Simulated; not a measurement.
# Levels of theory for the phonons of SrBe2In2 (built on the sites of a database entry of SrMg2Bi2), part 2 of 3

Aim: how much do the phonons of SrBe2In2 (built on the sites of a database entry of SrMg2Bi2) hang on the functional and the potentials, and what does each cost?

DFT PBEsol, scalar-relativistic, plane waves, PAW (the session's first sound run).

So far. Step 4 (Tight relaxation): The largest force component left is 0.25 meV/Å and the pressure is 0.001 GPa, within the tolerances set. The cell now holds 22.98 Å³/atom.

The structure was built from a prototype and need not be the compound's stable phase.

## (5) Phonons at this level, cutoff 420 eV, level PBEsol, PAW

Phonons at the base level, against which the other rungs are read.

File input.yaml:

```yaml
crystal:
  lattice:
    - [4.3041661436, -2.7636e-06, 0.0]
    - [-2.1520806784, 3.7275186043, 0.0]
    - [0.0, 0.0, 7.1625380799]
  atoms:
    - { symbol: Sr, position: [0.0, 0.0, 0.0] }
    - { symbol: Be, position: [0.6666666667, 0.3333333333, 0.2999289556] }
    - { symbol: Be, position: [0.3333333333, 0.6666666667, 0.7000710444] }
    - { symbol: In, position: [0.6666666667, 0.3333333333, 0.6515468571] }
    - { symbol: In, position: [0.3333333333, 0.6666666667, 0.3484531429] }
kpoints:
  mp_grid: { grid: [9, 9, 6] }
hamiltonian:
  xc: pbesol
scf:
  occupations: { method: methfessel_paxton, width: 0.2 }
output:
  eigenvalues: true
phonons:
  method: dfpt
```

Command:

```
> dft run input.yaml --threads 4 --pin off --max-ram 14336MiB --backend cpu --events-out ev --progress --plain --runs-dir out
```

Numbers of over 12 decimals in the logs are rounded to 6 here.

What it wrote:

```text
[...]
Crystal: 5 atoms, lattice volume = 114.915 Å³
Basis set: ecut = 420 eV, 2237 PW (Γ), exchange–correlation on 60×60×96 points (8 copies of the dense FFT grid, shifted against one another)
Bands: 25, of which v1, the nominal top of the filled ones, is band 20 counted from 1 (19 counted from 0)
Symmetry: 12 space group operations
k-points: 140 of 486 (irreducible under 2 space group operations, time reversal used)
[...]
SCF iter   1: F=—  HF=-14722.750770 eV  |F-HF|=—  |Δ(HF+E_count)|=         —  Δρ=3.81e-3  dr2=3.76e-2  ethr=1.77e-3  ⟨swp⟩=10.1  Hψ=21473  notcnv=0
[...]
SCF iter  11: F=-14722.739967 eV  HF=-14722.739967 eV  |F-HF|=5.46e-12  |Δ(HF+E_count)|=  3.64e-12  S|Δr|=    0.00e0  Δρ=2.05e-8  dr2=7.98e-13  ethr=1.00e-12  ⟨swp⟩=7.3  Hψ=17254  notcnv=0
[...]
SCF 1 converged in 11 iterations: F = -14722.739967 eV  dr2 = 7.98e-13
[...]
DFPT response loops at Γ: preconditioner auto → Kerker (q_TF=auto, 2.288 Å⁻¹) (partly filled bands, converged f_vac=0.000); β = 1.00, the filter's whole step (`scf.mixing.beta` (0.50) is not read by the response loops under this deck's `scf.mixing.preconditioner`; to damp them name `kerker` or `kerker_dos`, under which they read `scf.mixing.beta`, and type it under 1.00, their step now; both keys bind the ground state too); Broyden in place of MSR1
SCF converged after 11 iterations
[...]
Free energy (F): -14722.739967 eV
[...]
Internal energy: -14722.748089 eV  (E = F + TS)
E sigma→0 (E₀):  -14722.741997 eV
Entropy (-TS):   0.008122 eV (1.624 meV/atom)
Fermi energy:    7.595902 eV
[...]
--- Band table (eV; the first three rows and the last of 140) ---
  k-point 0: bands = [... 16 lower, 4.2769, 7.9854, 7.9854, 9.8771, 9.9944, 10.2440, 10.2440, 10.9873, ... 1 higher]
  k-point 1: bands = [... 16 lower, 4.7355, 8.0542, 8.0542, 9.4109, 9.8840, 9.9038, 9.9038, 10.8767, ... 1 higher]
  k-point 2: bands = [... 16 lower, 5.6574, 8.2387, 8.2387, 8.3514, 9.3950, 9.3950, 9.8981, 10.6659, ... 1 higher]
  k-point 139: bands = [... 16 lower, 4.1308, 5.6326, 5.9598, 7.0744, 7.4028, 8.8879, 9.7282, 10.5061, ... 1 higher]
--- Phonons (Γ-DFPT): 6 representative perturbations + reference, on 140 of 486 k-points (Σ response iterations 20) ---
  k mesh reduced under 2 symmetry operations, with k and −k counted as one. Each operation leaves every solved perturbation unchanged. A smaller set is not used because it would not reduce the number of displacements times k-points to solve
  ASR residual: 4.024e-5 → 0.000e0 eV/Å²; symmetrization residual: 7.181e-5 eV/Å²
  ASR residual per site (eV/Å²): 1.77e-5 4.02e-5 4.02e-5 9.55e-6 9.55e-6
  Γ frequencies (cm⁻¹): 0.00 0.00 0.00 64.22 64.22 95.22 96.50 96.50 117.70 331.14 362.83 362.83 374.90 374.90 383.58
  non-analytic LO–TO correction: not included (Born effective charges unavailable; polar crystals: no LO–TO splitting at Γ)
```

The job ended after 73 s (4 threads of Arm Neoverse V1, shared host; peak memory 1.7 GiB).

This step gave:

| Property | Result |
| --- | --- |
| sum-rule residual before enforcement | 4.02e-5 eV/Å² |
| point group | -3m |
| highest optical mode at the zone centre (no LO-TO term) | 383.6 cm⁻¹ |
| lowest optical zone-centre mode | 64.22 cm⁻¹ |

Patterns of degenerate modes are one choice out of their space. The modes at Γ (shares of kinetic energy by element, %):

| mode | frequency (cm⁻¹) | symmetry | Sr % | Be % | In % |
| --- | --- | --- | --- | --- | --- |
| 1 | 0.0 | acoustic | 26 | 5 | 68 |
| 2 | 0.0 | acoustic | 26 | 5 | 68 |
| 3 | 0.0 | acoustic | 26 | 5 | 68 |
| 4 | 64.2 | Eg | 0 | 6 | 94 |
| 5 | 64.2 | Eg | 0 | 6 | 94 |
| 6 | 95.2 | A1g | 0 | 4 | 96 |
| 7 | 96.5 | Eu | 73 | 0 | 26 |
| 8 | 96.5 | Eu | 73 | 0 | 26 |
| 9 | 117.7 | A2u | 73 | 0 | 27 |
| 10 | 331.1 | A2u | 1 | 95 | 4 |
| 11 | 362.8 | Eu | 0 | 94 | 5 |
| 12 | 362.8 | Eu | 0 | 94 | 5 |
| 13 | 374.9 | Eg | 0 | 94 | 6 |
| 14 | 374.9 | Eg | 0 | 94 | 6 |
| 15 | 383.6 | A1g | 0 | 96 | 4 |

Displacements in mode 4 (64.2 cm⁻¹), the largest set to 1:
```
Sr1  0.00  0.00  0.00
Be2  0.11  0.92  0.00
Be3 -0.11 -0.92  0.00
In4 -0.12 -1.00  0.00
In5  0.12  1.00  0.00
```

Displacements in mode 15 (383.6 cm⁻¹), the largest set to 1:
```
Sr1  0.00  0.00  0.00
Be2  0.00  0.00  1.00
Be3  0.00  0.00 -1.00
In4  0.00  0.00 -0.06
In5  0.00  0.00  0.06
```

Acoustic zeros apart, the lowest mode solved is real, 64.2 cm⁻¹.

## (6) Relaxation at the next level, cutoff 420 eV, level LDA, PAW

LDA is the simplest rung. It overbinds, so a smaller cell is to be expected. The cell is relaxed at this level first, starting from the base cell; the level goes from PBEsol, PAW to LDA, PAW.

This step: DFT LDA, scalar-relativistic, plane waves, PAW.

Edit input.yaml of step 5 so:

```diff
@@ -14,3 +14,3 @@
 hamiltonian:
-  xc: pbesol
+  xc: lda
 scf:
@@ -18,4 +18,13 @@
 output:
+  forces: true
+  stress: true
   eigenvalues: true
-phonons:
-  method: dfpt
+  write_density: true
+  write_potential: true
+  elf: true
+  volumetric_format: npy
+relax:
+  adjacent_minimum: "off"
+  f_tol: 0.001
+  max_steps: 60
+  cell: { stress_tol: 0.01 }
```

What it wrote:

```text
[...]
Crystal: 5 atoms, lattice volume = 114.915 Å³
Basis set: ecut = 420 eV, 2237 PW (Γ)
Bands: 25, of which v1, the nominal top of the filled ones, is band 20 counted from 1 (19 counted from 0)
Symmetry: 12 space group operations
[...]
k-points: 62 of 486
[...]
cell:  # Å, volume = 110.5477 Å³
    - [4.250293, -2.7290391695299772e-6, 0]
    - [-2.125144, 3.680863, 0]
    - [0, 0, 7.066125]
  atoms:
    - { symbol: Sr, position: [0, 0, 0] }
    - { symbol: Be, position: [0.666667, 0.333333, 0.301615] }
    - { symbol: Be, position: [0.333333, 0.666667, 0.698385] }
    - { symbol: In, position: [0.666667, 0.333333, 0.653369] }
    - { symbol: In, position: [0.333333, 0.666667, 0.346631] }
[key lines of the parts left out:]
SCF converged after 6 iterations
Free energy (F): -14534.207212 eV
Fermi energy:    7.842651 eV
P = ⅓ Tr σ = -0.0015 GPa (-0.015 kbar)
```

The job ended after 21 s (4 threads; peak memory 0.51 GiB; 81 s of CPU time).

Relaxation path:

| step | energy less that of the first step (eV) | largest force component (eV/Å) | pressure (GPa) | volume (Å³) |
| --- | --- | --- | --- | --- |
| 1 | 0.0000 | 0.0952 | -1.90 | 114.91 |
| 2 | -0.0223 | 0.0926 | 0.84 | 108.78 |
| 3 | -0.0280 | 0.0205 | -0.06 | 110.61 |
| 4 | -0.0282 | 0.0062 | -0.01 | 110.54 |
| 5 | -0.0282 | 0.0012 | 0.00 | 110.55 |
| 6 | -0.0282 | 0.0001 | 0.00 | 110.55 |
| 7* | -0.0278 | 0.0001 | 0.00 | 110.55 |

Relaxation steps marked * repeat the geometry before them on a plane-wave basis chosen anew for their cell, so energy and pressure can jump there.

Forces are held to the 12 operations that the run works with; a distortion that breaks them can't arise in this run.

| conventional cell, symmetrised | before | after | change |
| --- | --- | --- | --- |
| a (Å) | 4.304 | 4.250 | -1.3 % |
| b (Å) | 4.304 | 4.250 | -1.3 % |
| c (Å) | 7.163 | 7.066 | -1.3 % |
| volume (Å³/atom) | 22.98 | 22.11 | -3.8 % |

The atoms that moved most (Å, as changes of fractional coordinates times the final cell):

| atom | dx | dy | dz | length |
| --- | --- | --- | --- | --- |
| In5 | 0.000 | 0.000 | -0.013 | 0.013 |
| In4 | 0.000 | 0.000 | 0.013 | 0.013 |
| Be3 | 0.000 | 0.000 | -0.012 | 0.012 |
| Be2 | 0.000 | 0.000 | 0.012 | 0.012 |

Numbers from this step:

| Item | Value |
| --- | --- |
| pressure | -0.001490 GPa |
| volume per atom | 22.11 Å³ |

Electrostatic potential energy in the ac plane at fractional y = 0.333, with atoms of Be and In within 0.2 Å of it. With pseudopotentials it is smooth inside the atoms' cores, unlike the true potential.

Values in eV, 23 rows by 14 columns, each cell a mean:
```
  6   4   3   4   5   7   9  10  10  11  11  10   9   8
  7   6   5   5   7   8   9  10  10  11  10  10   9   8
  8   8   7   8   8   9  10  10  10   9  10  10  10   9
  9   9   9   9   9  10   9   8   7   6   6   8   9   9
 10   9   9   9  10   9   8   3  -2  -6  -4   2   7   9
  9   9   9   9   9   8   3 -10 -22 -27 -24 -14   0   7
  9   9   9   9   9   6  -2 -23 -33 -35 -34 -27  -8   4
  8   9   9   9   9   5  -7 -28 -35 -35 -35 -32 -13   3
  9  10  10  10   9   6  -5 -26 -34 -35 -35 -30 -11   4
 10  11  11  11  10   8   2 -14 -26 -31 -29 -19  -2   6
 10  11  11  11  10   9   7   0  -9 -14 -11  -3   5   9
 10  10  10  10  10  10   9   7   4   2   3   6   8  10
 10   9   8   9   9  10   9   7   5   4   5   7   9  10
  9   7   7   7   8   9   8   5  -1  -6  -3   3   7   9
  8   6   5   6   7   8   6  -3 -20 -29 -24  -7   5   8
  8   7   6   6   7   8   5  -9 -30 -35 -33 -16   3   7
  9   8   7   8   8   8   6  -6 -25 -34 -30 -12   4   8
  9   9   8   9   9   9   8   2  -9 -18 -13  -1   6   9
  9   9   9   9   9  10   9   7   5   3   4   7   9  10
  9   8   8   8   9   9  10   9   9   8   9   9  10  10
  8   6   6   6   7   9  10  10  10  10  10  10  10   9
  6   4   4   4   6   8   9  10  11  11  11  10   9   8
  5   3   2   3   5   7   9  10  10  11  11  10   9   8
```
Columns run along a (4.3 Å; values clipped at the 3rd and 97th percentile), rows up along c (7.1 Å). Atoms in or near the plane, at fractional coordinates: Be at (0.67, 0.30), In at (0.67, 0.65).

Valence density in the ac plane at fractional y = 0.333, with atoms of Be and In within 0.2 Å of it. It is the smooth field of the valence electrons, not physical close to the nuclei.

Values in e/Å³, 23 rows by 14 columns, each cell a mean:
```
 0  0  0  0  0  0  0  0  0  0  0  0  0  0
 0  0  0  0  0  0  0  0  0  0  0  0  0  0
 0  0  0  0  0  0  0  0  0  0  0  0  0  0
 0  0  0  0  0  0  0  0  0  0  0  0  0  0
 0  0  0  0  0  0  0  0  0  1  1  0  0  0
 0  0  0  0  0  0  0  1  2  3  2  1  0  0
 0  0  0  0  0  0  1  2  5  7  6  3  1  0
 0  0  0  0  0  0  1  3  7 11  9  4  1  0
 0  0  0  0  0  0  1  2  6  9  7  3  1  0
 0  0  0  0  0  0  0  1  2  4  3  1  0  0
 0  0  0  0  0  0  0  0  1  1  1  1  0  0
 0  0  0  0  0  0  0  0  0  0  0  0  0  0
 0  0  0  0  0  0  0  0  0  0  0  0  0  0
 0  0  0  0  0  0  0  0  0  0  0  0  0  0
 0  0  0  0  0  0  0  0  0  0  0  0  0  0
 0  0  0  0  0  0  0  0  0  0  0  0  0  0
 0  0  0  0  0  0  0  0  0  0  0  0  0  0
 0  0  0  0  0  0  0  0  0  0  0  0  0  0
 0  0  0  0  0  0  0  0  0  0  0  0  0  0
 0  0  0  0  0  0  0  0  0  0  0  0  0  0
 0  0  0  0  0  0  0  0  0  0  0  0  0  0
 0  0  0  0  0  0  0  0  0  0  0  0  0  0
 0  0  0  0  0  0  0  0  0  0  0  0  0  0
```
Columns run along a (4.3 Å), rows up along c (7.1 Å). Atoms in or near the plane, at fractional coordinates: Be at (0.67, 0.30), In at (0.67, 0.65).

ELF in the ac plane at fractional y = 0.333, with atoms of Be and In within 0.2 Å of it. It is the smooth field of the valence electrons, not physical close to the nuclei.

Ten even steps from '0' (0.00) to '9' (0.71), each cell a mean:
```
12321001222100
11111112343321
21111245555543
43334565544555
76567754444456
77777643322345
77677543100234
66566432000134
55455432000233
44444433212333
43334433333334
43334454444454
43334567777765
43334577655776
54334675201477
54445785000388
65456896100499
75456898524799
53334799988997
21112469999975
11111136888742
11221013455310
12321001222100
```
Columns run along a (4.3 Å), rows up along c (7.1 Å). Atoms in or near the plane, at fractional coordinates: Be at (0.67, 0.30), In at (0.67, 0.65).

The volume is 22.11 Å³/atom, -3.8 % against the base level.

## (7) Phonons at this level, cutoff 420 eV, level LDA, PAW

Phonons at this level's own cell.

File input.yaml:

```yaml
crystal:
  lattice:
    - [4.2502930664, -2.729e-06, 0.0]
    - [-2.1251441698, 3.6808631336, 0.0]
    - [0.0, 0.0, 7.066125024]
  atoms:
    - { symbol: Sr, position: [0.0, 0.0, 0.0] }
    - { symbol: Be, position: [0.6666666667, 0.3333333333, 0.3016149434] }
    - { symbol: Be, position: [0.3333333333, 0.6666666667, 0.6983850566] }
    - { symbol: In, position: [0.6666666667, 0.3333333333, 0.6533687937] }
    - { symbol: In, position: [0.3333333333, 0.6666666667, 0.3466312063] }
kpoints:
  mp_grid: { grid: [9, 9, 6] }
hamiltonian:
  xc: lda
scf:
  occupations: { method: methfessel_paxton, width: 0.2 }
output:
  eigenvalues: true
phonons:
  method: dfpt
```

What it wrote:

```text
[...]
Crystal: 5 atoms, lattice volume = 110.548 Å³
Basis set: ecut = 420 eV, 2153 PW (Γ), exchange–correlation on 60×60×96 points (8 copies of the dense FFT grid, shifted against one another)
Bands: 25, of which v1, the nominal top of the filled ones, is band 20 counted from 1 (19 counted from 0)
Symmetry: 12 space group operations
k-points: 140 of 486 (irreducible under 2 space group operations, time reversal used)
[...]
k-point 1: bands = [... 16 lower, 4.9296, 8.2875, 8.2875, 9.6850, 10.1835, 10.1835, 10.3043, 11.1553, ... 1 higher]
  k-point 2: bands = [... 16 lower, 5.8799, 8.4819, 8.4819, 8.6303, 9.6543, 9.6543, 10.3148, 10.9428, ... 1 higher]
  k-point 139: bands = [... 16 lower, 4.3751, 5.8162, 6.2061, 7.3044, 7.6432, 9.2000, 9.9932, 10.7820, ... 1 higher]
[...]
ASR residual: 2.264e-5 → 0.000e0 eV/Å²; symmetrization residual: 7.399e-5 eV/Å²
  ASR residual per site (eV/Å²): 2.26e-5 6.97e-6 6.97e-6 1.16e-5 1.16e-5
[...]
[key lines of the parts left out:]
SCF converged after 11 iterations
Free energy (F): -14534.207213 eV
Fermi energy:    7.842651 eV
```

It took 70 s on 4 threads; peak memory 1.6 GiB; 4.4 min of CPU time.

Patterns of degenerate modes are one choice out of their space. The modes at Γ (shares of kinetic energy by element, %):

| mode | frequency (cm⁻¹) | symmetry | Sr % | Be % | In % |
| --- | --- | --- | --- | --- | --- |
| 1 | 0.0 | acoustic | 26 | 5 | 68 |
| 2 | 0.0 | acoustic | 26 | 5 | 68 |
| 3 | 0.0 | acoustic | 26 | 5 | 68 |
| 4 | 64.5 | Eg | 0 | 6 | 94 |
| 5 | 64.5 | Eg | 0 | 6 | 94 |
| 6 | 94.7 | A1g | 0 | 5 | 95 |
| 7 | 99.9 | Eu | 73 | 0 | 26 |
| 8 | 99.9 | Eu | 73 | 0 | 26 |
| 9 | 122.3 | A2u | 73 | 0 | 27 |
| 10 | 339.9 | A2u | 1 | 95 | 4 |
| 11 | 376.3 | Eu | 0 | 94 | 5 |
| 12 | 376.3 | Eu | 0 | 94 | 5 |
| 13 | 386.7 | Eg | 0 | 94 | 6 |
| 14 | 386.7 | Eg | 0 | 94 | 6 |
| 15 | 391.9 | A1g | 0 | 95 | 5 |

The highest optical mode at the zone centre (no LO-TO term) is 391.9 cm⁻¹, +8.3 cm⁻¹ against the base run, at a volume -3.8 % from the base. Acoustic zeros apart, the lowest mode solved is real, 64.5 cm⁻¹.

## (8) Relaxation at the next level, cutoff 420 eV, level PBE, PAW

PBE is the common GGA; it tends to give cells a little large. The cell is relaxed at this level first, starting from the base cell; the level goes from PBEsol, PAW to PBE, PAW.

This step: DFT PBE, scalar-relativistic, plane waves, PAW.

File input.yaml:

```yaml
crystal:
  lattice:
    - [4.3041661436, -2.7636e-06, 0.0]
    - [-2.1520806784, 3.7275186043, 0.0]
    - [0.0, 0.0, 7.1625380799]
  atoms:
    - { symbol: Sr, position: [0.0, 0.0, 0.0] }
    - { symbol: Be, position: [0.6666666667, 0.3333333333, 0.2999289556] }
    - { symbol: Be, position: [0.3333333333, 0.6666666667, 0.7000710444] }
    - { symbol: In, position: [0.6666666667, 0.3333333333, 0.6515468571] }
    - { symbol: In, position: [0.3333333333, 0.6666666667, 0.3484531429] }
kpoints:
  mp_grid: { grid: [9, 9, 6] }
hamiltonian:
  xc: pbe
scf:
  occupations: { method: methfessel_paxton, width: 0.2 }
output:
  forces: true
  stress: true
  eigenvalues: true
relax:
  adjacent_minimum: "off"
  f_tol: 0.001
  max_steps: 60
  cell: { stress_tol: 0.01 }
```

What it wrote:

```text
[...]
Crystal: 5 atoms, lattice volume = 114.915 Å³
Basis set: ecut = 420 eV, 2237 PW (Γ), exchange–correlation on 60×60×96 points (8 copies of the dense FFT grid, shifted against one another)
Bands: 25, of which v1, the nominal top of the filled ones, is band 20 counted from 1 (19 counted from 0)
Symmetry: 12 space group operations
[...]
k-points: 62 of 486
[...]
cell:  # Å, volume = 119.9112 Å³
    - [4.365694, -2.8031358982722587e-6, 0]
    - [-2.182844, 3.780803, 0]
    - [0, 0, 7.264784]
  atoms:
    - { symbol: Sr, position: [0, 0, 0] }
    - { symbol: Be, position: [0.666667, 0.333333, 0.300813] }
    - { symbol: Be, position: [0.333333, 0.666667, 0.699187] }
    - { symbol: In, position: [0.666667, 0.333333, 0.652040] }
    - { symbol: In, position: [0.333333, 0.666667, 0.347960] }
[key lines of the parts left out:]
SCF converged after 7 iterations
Free energy (F): -14924.386242 eV
Fermi energy:    7.286269 eV
P = ⅓ Tr σ = -0.0002 GPa (-0.002 kbar)
```

It took 22 s on 4 threads; peak memory 0.54 GiB; 84 s of CPU time.

The steps of the relaxation:

| step | energy less that of the first step (eV) | largest force component (eV/Å) | pressure (GPa) | volume (Å³) |
| --- | --- | --- | --- | --- |
| 1 | 0.0000 | 0.0646 | 2.00 | 114.91 |
| 2 | -0.0220 | 0.0935 | -0.70 | 122.04 |
| 3 | -0.0289 | 0.0115 | -0.04 | 120.06 |
| 4 | -0.0290 | 0.0023 | -0.01 | 119.93 |
| 5 | -0.0289 | 0.0055 | 0.07 | 119.70 |
| 6 | -0.0290 | 0.0001 | 0.00 | 119.91 |
| 7* | -0.0298 | 0.0001 | 0.00 | 119.91 |

Relaxation steps marked * repeat the geometry before them on a plane-wave basis chosen anew for their cell, so energy and pressure can jump there. Relaxation step 5 was tried and not accepted.

Forces are held to the 12 operations that the run works with; a distortion that breaks them can't arise in this run.

| conventional cell, symmetrised | before | after | change |
| --- | --- | --- | --- |
| a (Å) | 4.304 | 4.366 | +1.4 % |
| b (Å) | 4.304 | 4.366 | +1.4 % |
| c (Å) | 7.163 | 7.265 | +1.4 % |
| volume (Å³/atom) | 22.98 | 23.98 | +4.3 % |

Final coordinates:

```xyz
5
Lattice="4.3657 0.0000 0.0000 -2.1828 3.7808 0.0000 0.0000 0.0000 7.2648" Properties=species:S:1:pos:R:3 pbc="T T T"
Sr    0.0000    0.0000    0.0000
Be    2.1828    1.2603    2.1853
Be    0.0000    2.5205    5.0794
In    2.1828    1.2603    4.7369
In    0.0000    2.5205    2.5279
```

The volume is 23.98 Å³/atom, +4.3 % against the base level.

[end of part 2 of 3]

[Logs are printed without paths, hosts, clocks, repeated set-up lines and the standing remarks that a program may print on its own settings, such as how far it seeks lower states.]

[Hosts, paths, dates, database ids (printed as entryN), source tags and the programs' standing remarks are cut or masked in the printed files.]
